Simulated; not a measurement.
## Scatterers in a Se chain started as a zigzag

Aim: how strongly do single defects scatter electrons in this chain?

Program: an electronic-structure code. Level of theory: DFT LDA, plane waves, PAW; relaxation of a chain's period, in the first sound run; inputs show where later runs differ. Results are calculated unless marked as measured.

### 1. Set-up

The cell holds 2 atoms: 2 Se. Cell: a = 9.000 Å, b = 7.500 Å, c = 4.026 Å, α = 90.0°, β = 90.0°, γ = 90.0°. Vacuum lies along a and b. The structure's axis is c.

### 2. Relaxing the period

Band widths follow the bond lengths, so the chain is relaxed first. The atoms and the third cell vector are free; the box across stays fixed as vacuum. Moments are seeded so that a magnetic state can form if it lies lower. A Fermi-Dirac smearing is set since the result may be a metal. The pressure printed is a third of the stress's trace over the whole box, vacuum included; only the stress along the axis is relaxed.

The input, input.yaml:

```yaml
crystal:
  lattice:
    - [9.0, 0.0, 0.0]
    - [0.0, 7.5, 0.0]
    - [0.0, 0.0, 4.0262410234]
  atoms:
    - { symbol: Se, position: [0.440533602, 0.5, 0.0], spin: 0.3 }
    - { symbol: Se, position: [0.559466398, 0.5, 0.5], spin: 0.3 }
magnetization:
  spin_polarized: true
kpoints:
  mp_grid: { grid: [1, 1, 20] }
scf:
  occupations: { method: fermi_dirac, width: 0.05 }
hamiltonian:
  xc: lda
relax:
  cell: { fix: [a, b, alpha, beta, gamma] }
  max_steps: 60
```

On the command line:

```console
dft run input.yaml --threads 4 --pin off --max-ram 8192MiB --backend cpu --events-out ev --progress --plain --runs-dir out
```

Numbers of over 12 decimals in the logs are rounded to 6 here.

Output:

```text
Engine: dft, x86_64-unknown-linux-gnu
Pseudopotentials: kind: paw
Pseudopotential: Se, paw, valence charge 16, recommended cutoff 420 eV (normal), Se.paw
Functional definition: SPW92
  exchange = slater_x
  correlation = pw_c
Crystal: 2 atoms, lattice volume = 271.771 Å³
Basis set: ecut = 420 eV, 5335 PW (Γ)
Bands: 21, of which v1, the nominal top of the filled ones, is band 16 counted from 1 (15 counted from 0)
Symmetry: 8 space group operations
Space group: Pmma (ITA 51), of the structure as read, at distance tolerance 6.5e-5 Å
Magnetic group: BNS 51.289 (UNI 387), of the structure as read, at distance tolerance 6.5e-5 Å
k-points: 11 of 20
Non-local potential: Se, projectors of the file, l = 0: 2, l = 1: 2, l = 2: 3, l = 3: 1
PAW form: soft (Blöchl's): semilocal exchange-correlation on the pseudo side does not see the compensation charge
PAW frozen core: Se, regenerated for the run's functional, and the local potential with it (the file was generated under x = pbe(κ = 0.804, μ = 0.219515), c = pbe(β = 0.066725))
PAW one-centre angular grid: Se, 590 points (default); XC on 64 Gauss nodes
Initial density: superposition of atomic densities (neutral atoms: chi_scale 0, normalization atom)
Starting moments: Σ|m| = 0.6 μB on 2 of 2 sites
Initial wavefunctions: pseudopotential atomic-orbital guess
Functional: x = slater, c = lda
iter 1 solved again at ethr=4.86e-4 eV; its pass at ethr=3.10e-3 eV (dr2=1.55e-1 eV) is discarded
SCF iter   1: F=—  HF=-10765.359093 eV  |F-HF|=—  |Δ(HF+E_count)|=         —  Δρ=1.13e-2 (↑1.13e-2 ↓1.09e-2)  dr2=1.56e-1  dr2_m=2.59e-1  M=0.021 μB ∫|m|=0.030 μB  β_m=0.30  ethr=4.86e-4  ⟨swp⟩=1.0  Hψ=3005  notcnv=0
preconditioner: auto → Resta (q_TF=auto, 1.910 Å⁻¹)  ε∞=1.6  [insulator: Δε(μ)=0.202 eV  Ē_g=9.133 eV  σ=0.050 eV  W_gap=0.77  n_scr=38 (ndim 8)  ℏωp=7.1 eV  f_vac=0.724  D(μ)=0.50/eV (n_scr^D=0)  ε∞_Penn≈1.6  vacuum switching on, ρ_ref=6.0e-3 e/Å³]
spin=Collinear: Resta preconditioning applied to the charge; magnetization (m = ρ↑ − ρ↓) channel mixes plain (no charge-response kernel on spin).
SCF iter   2: F=—  HF=-10765.345538 eV  |F-HF|=—  |Δ(HF+E_count)|=   1.36e-2  Δρ=7.91e-3 (↑7.91e-3 ↓7.59e-3)  dr2=6.82e-2  dr2_m=1.27e-1  M=0.014 μB ∫|m|=0.022 μB  β_m=0.30  ethr=4.86e-4  ⟨swp⟩=1.9  Hψ=517  notcnv=0
SCF iter   3: F=—  HF=-10765.335822 eV  |F-HF|=—  |Δ(HF+E_count)|=   9.72e-3  Δρ=5.08e-3 (↑5.08e-3 ↓5.00e-3)  dr2=1.41e-3  dr2_m=6.27e-2  M=0.010 μB ∫|m|=0.016 μB  β_m=0.30  ethr=2.13e-4  ⟨swp⟩=2.4  Hψ=715  notcnv=0
SCF iter   4: F=—  HF=-10765.339390 eV  |F-HF|=—  |Δ(HF+E_count)|=   3.57e-3  Δρ=3.54e-3 (↑3.52e-3 ↓3.54e-3)  dr2=2.38e-4  dr2_m=3.09e-2  M=0.007 μB ∫|m|=0.012 μB  β_m=0.30  ethr=4.41e-6  ⟨swp⟩=2.2  Hψ=783  notcnv=0
SCF iter   5: F=—  HF=-10765.341454 eV  |F-HF|=—  |Δ(HF+E_count)|=   2.06e-3  Δρ=2.49e-3 (↑2.45e-3 ↓2.49e-3)  dr2=2.03e-5  dr2_m=1.52e-2  M=0.005 μB ∫|m|=0.009 μB  β_m=0.30  ethr=7.44e-7  ⟨swp⟩=2.0  Hψ=668  notcnv=0
SCF iter   6: F=—  HF=-10765.342435 eV  |F-HF|=—  |Δ(HF+E_count)|=   9.80e-4  Δρ=1.74e-3 (↑1.74e-3 ↓1.73e-3)  dr2=1.14e-6  dr2_m=7.50e-3  M=0.004 μB ∫|m|=0.006 μB  β_m=0.30  ethr=6.36e-8  ⟨swp⟩=2.0  Hψ=814  notcnv=0
SCF iter   7: F=—  HF=-10765.342926 eV  |F-HF|=—  |Δ(HF+E_count)|=   4.92e-4  Δρ=1.22e-3 (↑1.22e-3 ↓1.22e-3)  dr2=3.53e-7  dr2_m=3.70e-3  M=0.003 μB ∫|m|=0.005 μB  β_m=0.30  ethr=3.56e-9  ⟨swp⟩=2.0  Hψ=820  notcnv=0
Mixer restart at iter 7: flushing history
spin-set hold released at iteration 7 (site moments contracting): the magnetisation degrees of freedom join the quasi-Newton model from the next iteration; the mixer history was flushed
SCF iter   8: F=—  HF=-10765.343174 eV  |F-HF|=—  |Δ(HF+E_count)|=   2.48e-4  Δρ=8.56e-4 (↑8.56e-4 ↓8.55e-4)  dr2=1.77e-7  dr2_m=1.82e-3  M=0.002 μB ∫|m|=0.004 μB  β_m=0.65  ethr=1.10e-9  ⟨swp⟩=2.4  Hψ=846  notcnv=0
SCF iter   9: F=—  HF=-10765.343428 eV  |F-HF|=—  |Δ(HF+E_count)|=   2.54e-4  Δρ=1.44e-5 (↑1.44e-5 ↓1.35e-5)  dr2=1.51e-8  dr2_m=4.85e-7  M=0.000 μB ∫|m|=0.000 μB  β_m=0.80  ethr=3.13e-10  ⟨swp⟩=5.1  Hψ=1748  notcnv=0
SCF iter  10: F=—  HF=-10765.343429 eV  |F-HF|=—  |Δ(HF+E_count)|=   2.93e-7  Δρ=4.45e-6 (↑4.19e-6 ↓4.45e-6)  dr2=3.31e-9  dr2_m=4.61e-8  M=0.000 μB ∫|m|=0.000 μB  β_m=0.90  ethr=4.73e-11  ⟨swp⟩=4.0  Hψ=1439  notcnv=0
SCF iter  11: F=—  HF=-10765.343429 eV  |F-HF|=—  |Δ(HF+E_count)|=   4.52e-8  Δρ=9.36e-7 (↑9.36e-7 ↓6.28e-7)  dr2=5.08e-9  dr2_m=7.79e-10  M=0.000 μB ∫|m|=0.000 μB  β_m=0.74  ethr=1.03e-11  ⟨swp⟩=3.8  Hψ=1331  notcnv=0
SCF iter  12: F=—  HF=-10765.343429 eV  |F-HF|=—  |Δ(HF+E_count)|=   1.09e-8  Δρ=2.58e-7 (↑2.47e-7 ↓2.58e-7)  dr2=2.74e-12  dr2_m=1.58e-10  M=0.000 μB ∫|m|=0.000 μB  β_m=0.87  ethr=1.03e-11  ⟨swp⟩=3.0  Hψ=1254  notcnv=0
SCF iter  13: F=-10765.343429 eV  HF=-10765.343429 eV  |F-HF|=3.64e-12  |Δ(HF+E_count)|=  2.07e-10  Δρ=7.19e-9 (↑7.19e-9 ↓5.11e-9)  dr2=1.69e-13  dr2_m=5.08e-14  M=0.000 μB ∫|m|=0.000 μB  ethr=1.00e-12  ⟨swp⟩=2.0  Hψ=902  notcnv=0
WARN: the starting moments were not kept: the SCF closed with an absolute magnetisation of 4.8e-7 μB, where they sum to 0.6 μB in size (2 sites). That is at most 0.1 of that sum. Measured as dr2_m measures the in/out step, that magnetisation stands 1.8e-14 eV from none, at or under the dr2_threshold of 1.0e-7 eV: it is no larger than a step whose dr2_m would equal this threshold. The system may hold no moment; this S [...]
SCF 1 converged in 13 iterations: F = -10765.343429 eV  dr2 = 1.69e-13
  greatest PAW one-centre occupation: 1.000 electrons in one spin orbital (limit 2), on the Se atom at site 1 (counted from 0), in its partial waves of l = 2
relax step   1: F+E_penalty+E_count = -10765.34342867 eV  Δ(F+E_penalty+E_count) = +0.000e0 eV  max|allowed force component| = 1.307e0 eV/Å  Δτ_max = 0.0000 Å  P = +0.836 GPa  Ω = 271.771 Å³  fix = [a, b, alpha, beta, gamma]  reactions: a +0.819, b +0.070 GPa  (13 SCF iters, dr2 threshold 1.00e-7 eV, accepted)
Crystal: 2 atoms, lattice volume = 269.511 Å³
Basis set: ecut = 420 eV, 5275 PW (Γ)
Initial density: handed on by an earlier stage of this run
Starting moments: Σ|m| = 0.6 μB on 2 of 2 sites; this step starts from the density that it was given
Initial wavefunctions: those handed on with the density
iter 1 solved again at ethr=1.02e-4 eV; its pass at ethr=3.10e-3 eV (dr2=3.25e-2 eV) is discarded
SCF iter   1: F=—  HF=-10765.411553 eV  |F-HF|=—  |Δ(HF+E_count)|=         —  Δρ=3.25e-3 (↑3.25e-3 ↓2.58e-3)  dr2=3.24e-2  dr2_m=1.46e-2  M=-0.007 μB ∫|m|=0.016 μB  β_m=0.30  ethr=1.02e-4  ⟨swp⟩=1.2  Hψ=2423  notcnv=0
[...]
SCF 3 converged in 8 iterations: F = -10765.409345 eV  dr2 = 3.57e-11
relax step   3: F+E_penalty+E_count = -10765.40934494 eV  Δ(F+E_penalty+E_count) = -6.282e-3 eV  max|allowed force component| = 1.258e-1 eV/Å  Δτ_max = 0.0172 Å  P = +0.056 GPa  Ω = 270.849 Å³  energy of the carried Pulay correction = +3.263e-5 eV  fix = [a, b, alpha, beta, gamma]  reactions: a -0.092, b +0.078 GPa  (8 SCF iters, dr2 threshold 2.00e-7 eV, accepted)
[...]
relax step   4: F+E_penalty+E_count = -10765.27879065 eV  Δ(F+E_penalty+E_count) = +1.306e-1 eV  max|allowed force component| = 1.178e0 eV/Å  Δτ_max = 0.1262 Å  P = +0.391 GPa  Ω = 284.139 Å³  energy of the carried Pulay correction = -4.202e-4 eV  fix = [a, b, alpha, beta, gamma]  (8 SCF iters, dr2 threshold 2.00e-7 eV, rejected (line search))
[...]
relax step   5: F+E_penalty+E_count = -10765.41262738 eV  Δ(F+E_penalty+E_count) = -3.282e-3 eV  max|allowed force component| = 2.474e-1 eV/Å  Δτ_max = 0.0423 Å  P = +0.020 GPa  Ω = 277.179 Å³  energy of the carried Pulay correction = -1.876e-4 eV  fix = [a, b, alpha, beta, gamma]  reactions: a +0.159, b +0.074 GPa  (8 SCF iters, accepted)
[...]
relax step   6: F+E_penalty+E_count = -10765.41585443 eV  Δ(F+E_penalty+E_count) = -3.227e-3 eV  max|allowed force component| = 8.853e-2 eV/Å  Δτ_max = 0.0259 Å  P = +0.049 GPa  Ω = 273.394 Å³  energy of the carried Pulay correction = -5.694e-5 eV  fix = [a, b, alpha, beta, gamma]  reactions: a -0.063, b +0.075 GPa  (7 SCF iters, dr2 threshold 2.00e-7 eV, accepted)
[...]
relax step   7: F+E_penalty+E_count = -10765.41754778 eV  Δ(F+E_penalty+E_count) = -1.693e-3 eV  max|allowed force component| = 7.499e-3 eV/Å  Δτ_max = 0.0092 Å  P = +0.031 GPa  Ω = 274.881 Å³  energy of the carried Pulay correction = -1.086e-4 eV  fix = [a, b, alpha, beta, gamma]  reactions: a -0.007, b +0.075 GPa  (6 SCF iters, dr2 threshold 2.00e-7 eV, accepted)
Initial wavefunctions: pseudopotential atomic-orbital guess (no wavefunctions were taken with the density)
iter 1 solved again at ethr=8.79e-8 eV; its pass at ethr=3.10e-3 eV (dr2=2.81e-5 eV) is discarded
SCF iter   1: F=—  HF=-10765.414378 eV  |F-HF|=—  |Δ(HF+E_count)|=         —  Δρ=7.85e-5 (↑7.85e-5 ↓7.85e-5)  dr2=2.17e-6  dr2_m=5.20e-11  M=-0.000 μB ∫|m|=0.000 μB  β_m=0.30  ethr=8.79e-8  ⟨swp⟩=3.2  Hψ=3506  notcnv=0
preconditioner: auto → Resta (q_TF=auto, 1.906 Å⁻¹)  ε∞=1.6  [insulator: Δε(μ)=0.262 eV  Ē_g=9.319 eV  σ=0.050 eV  W_gap=0.86  n_scr=38 (ndim 8)  ℏωp=7.3 eV  f_vac=0.730  D(μ)=0.64/eV (n_scr^D=0)  ε∞_Penn≈1.6  vacuum switching on, ρ_ref=6.3e-3 e/Å³]
spin=Collinear: Resta preconditioning applied to the charge; magnetization (m = ρ↑ − ρ↓) channel mixes plain (no charge-response kernel on spin).
SCF iter   2: F=—  HF=-10765.415651 eV  |F-HF|=—  |Δ(HF+E_count)|=   1.27e-3  Δρ=5.49e-5 (↑5.49e-5 ↓5.49e-5)  dr2=7.95e-7  dr2_m=2.73e-11  M=-0.000 μB ∫|m|=0.000 μB  β_m=0.53  ethr=6.79e-9  ⟨swp⟩=2.0  Hψ=556  notcnv=0
SCF iter   3: F=—  HF=-10765.417442 eV  |F-HF|=—  |Δ(HF+E_count)|=   1.79e-3  Δρ=1.18e-5 (↑1.18e-5 ↓1.18e-5)  dr2=1.18e-7  dr2_m=2.00e-12  M=-0.000 μB ∫|m|=0.000 μB  β_m=0.76  ethr=2.48e-9  ⟨swp⟩=2.6  Hψ=710  notcnv=0
SCF iter   4: F=—  HF=-10765.417640 eV  |F-HF|=—  |Δ(HF+E_count)|=   1.98e-4  Δρ=1.87e-6 (↑1.87e-6 ↓1.87e-6)  dr2=1.10e-8  dr2_m=9.75e-14  M=-0.000 μB ∫|m|=0.000 μB  β_m=0.79  ethr=3.70e-10  ⟨swp⟩=2.6  Hψ=624  notcnv=0
SCF iter   5: F=—  HF=-10765.417649 eV  |F-HF|=—  |Δ(HF+E_count)|=   9.41e-6  Δρ=1.76e-7 (↑1.76e-7 ↓1.76e-7)  dr2=3.23e-10  dr2_m=3.46e-15  M=-0.000 μB ∫|m|=0.000 μB  β_m=0.72  ethr=3.45e-11  ⟨swp⟩=2.5  Hψ=838  notcnv=0
SCF iter   6: F=—  HF=-10765.417649 eV  |F-HF|=—  |Δ(HF+E_count)|=   9.21e-9  Δρ=5.05e-8 (↑5.03e-8 ↓5.05e-8)  dr2=2.62e-11  dr2_m=6.43e-16  M=-0.000 μB ∫|m|=0.000 μB  β_m=0.79  ethr=1.01e-12  ⟨swp⟩=2.0  Hψ=816  notcnv=0
SCF iter   7: F=-10765.417649 eV  HF=-10765.417649 eV  |F-HF|=2.55e-11  |Δ(HF+E_count)|=   2.18e-9  Δρ=9.62e-9 (↑9.62e-9 ↓9.57e-9)  dr2=1.40e-12  dr2_m=3.64e-17  M=-0.000 μB ∫|m|=0.000 μB  ethr=1.00e-12  ⟨swp⟩=5.1  Hψ=1714  notcnv=0
the starting moments were not kept: the SCF closed with an absolute magnetisation of 4.3e-9 μB, where they sum to 0.6 μB in size (2 sites). That is at most 0.1 of that sum. Measured as dr2_m measures the in/out step, that magnetisation stands 2.8e-18 eV from none, at or under the dr2_threshold of 2.0e-11 eV: it is no larger than a step whose dr2_m would equal this threshold.
SCF 8 converged in 7 iterations: F = -10765.417649 eV  dr2 = 1.40e-12
relax step   8: F+E_penalty+E_count = -10765.41764942 eV  Δ(F+E_penalty+E_count) = -1.016e-4 eV  max|allowed force component| = 7.564e-3 eV/Å  Δτ_max = 0.0000 Å  P = +0.031 GPa  Ω = 274.881 Å³  fix = [a, b, alpha, beta, gamma]  reactions: a -0.007, b +0.074 GPa  stress off target by 2.49e-2 GPa on what of the cell is left free  SCF on the basis re-selected at this cell (its energy is not comparable with the rows above)  (7 SCF iters)
basis re-selected at this cell: Δ(F+E_penalty+E_count) = -1.016e-4 eV, ΔP = -0.000 GPa vs the last step (what re-selecting the basis moved, of the pressure what is left beyond the Pulay correction that the steps carried, after the strain that the cell walked since its last selection, with what the two solves' SCF thresholds leave and, on support functions, any second-order correction that the steps lacked; it is no measure of the basis error at this ecutwfc). The dense FFT grid was sized anew with the basis: this SCF ran on 64×54×30 points, the steps before it on 64×54×27, so part of this shift can come from that change (see relax.cell in the input reference). [rest of the remark cut]
SCF converged after 7 iterations
Magnetization: -0.0000 μB (16.0000 up, 16.0000 down)
Absolute magnetization: 0.0000 μB (∫|ρ↑−ρ↓|, with the PAW one-centre terms)
Spin contamination: 0.0000 ħ² per cell (⟨S²⟩ above its minimum at these occupations)
Per-site moments (μB) at R_I (Å): [(-8.271205861098581e-10, 0.967612), (-8.2712035866796e-10, 0.967612)]
Free energy (F): -10765.417649 eV
Harris-Foulkes:  -10765.417649 eV  (|F-HF|=2.55e-11)
Internal energy: -10765.411182 eV  (E = F + TS)
E sigma→0 (E₀):  -10765.414416 eV
Entropy (-TS):   -0.006467 eV (-3.233 meV/atom)
Fermi energy:    -2.911225 eV
--- Per-component energies (eV) ---
  E_band       = -1131.813432
  E_kinetic    = 235.351088
  E_local      = -10440.121494  (includes V_loc(G=0)·N_el)
  E_nonlocal   = -1175.868516
  E_hartree    = 5009.007327
  E_xc         = -204.683092
  E_vxc        = -193.656370  (∫ρ·V_xc dr)
  E_paw        = -3655.127561  (= ΣΔE_a)
  E_vpaw       = 424.468388  (= ΣTr[D̂ρ^β])
  E_aug_tail   = -0.001235  (compensation charges beyond the density's cutoff)
  E_ewald      = -538.402424
  E_core_change = 4.434725  (= ΣΔE_core)
  E_smearing   = -0.006467  (= −TS)
  E_closure    = -0.000000  (closes the sum)
  Σ components = -10765.417649   (vs F -10765.417649, Δ=0.00e0)
--- Forces (eV/Å), atoms counted from 1 ---
  atom   1  Se     0.00756371     0.00000000     0.00000000
  atom   2  Se    -0.00756371     0.00000000     0.00000000
  max |Σ_I F_I| component: 8.67e-19 eV/Å
--- Stress (GPa, compression-positive) ---
       -0.007205       0.000000       0.000000
        0.000000       0.074435       0.000000
        0.000000       0.000000       0.024937
  P = ⅓ Tr σ = 0.0307 GPa (0.307 kbar)
--- Relaxed structure (7 steps of the walk, 6 accepted, 1 SCFs on fresh bases) ---
  F+E_penalty+E_count = -10765.41764942 eV   max|allowed force component| = 7.564e-3 eV/Å   (the final SCF, on the basis selected at the relaxed cell)
  cell:  # Å, volume = 274.8810 Å³
    - [9.0, 0.0, 0.0]
    - [0.0, 7.5, 0.0]
    - [0.0, 0.0, 4.072312]
  atoms:
    - { symbol: Se, position: [0.435295, 0.5, 0.0] }
    - { symbol: Se, position: [0.564705, 0.5, 0.5] }
```

It took 12 s on 4 threads of AMD EPYC 7B13 (Zen 3), shared host; peak memory 0.62 GiB.

The steps of the relaxation:

```csv
step,energy less that of the first step (eV),largest force component (eV/Å),pressure (GPa),volume (Å³)
1,0.0000,1.3071,0.84,271.77
2,-0.0596,0.2195,-0.06,269.51
3,-0.0659,0.1258,0.06,270.85
4,0.0646,1.1782,0.39,284.14
5,-0.0692,0.2474,0.02,277.18
6,-0.0724,0.0885,0.05,273.39
7,-0.0741,0.0075,0.03,274.88
8*,-0.0742,0.0076,0.03,274.88
```

Relaxation steps marked * repeat the geometry before them on a plane-wave basis chosen anew for their cell, so energy and pressure can jump there. Relaxation step 4 was tried and not accepted.

Forces are held to the 8 operations that the run works with; a distortion that breaks them can't arise in this run.

```csv
cell as run,before,after,change
c (Å),4.026,4.072,+1.1 %
```

The atoms that moved most (Å, along periodic axes as changes of fractional coordinates times the final cell, across vacuum about the mean position):

```csv
atom,dx,dy,dz,length
Se1,-0.047,0.000,0.000,0.047
Se2,0.047,0.000,0.000,0.047
```

The relaxed structure:

```xyz
2
Lattice="9.0000 0.0000 0.0000 0.0000 7.5000 0.0000 0.0000 0.0000 4.0723" Properties=species:S:1:pos:R:3
Se    3.9177    3.7500    0.0000
Se    5.0823    3.7500    2.0362
```

This step gave:

| Quantity | Value |
| --- | --- |
| energy at zero smearing | -10765.4144 eV |
| cell length along the wire | 4.072 Å |

The cell's length comes to 4.072 Å with no moment.

(Part 1 of 5 ends here.)

[Logs are printed without paths, hosts, clocks, repeated set-up lines and the standing remarks that a program may print on its own settings, such as how far it seeks lower states.]

[Hosts, paths, dates, database ids (printed as entryN), source tags and the programs' standing remarks are cut or masked in the printed files.]
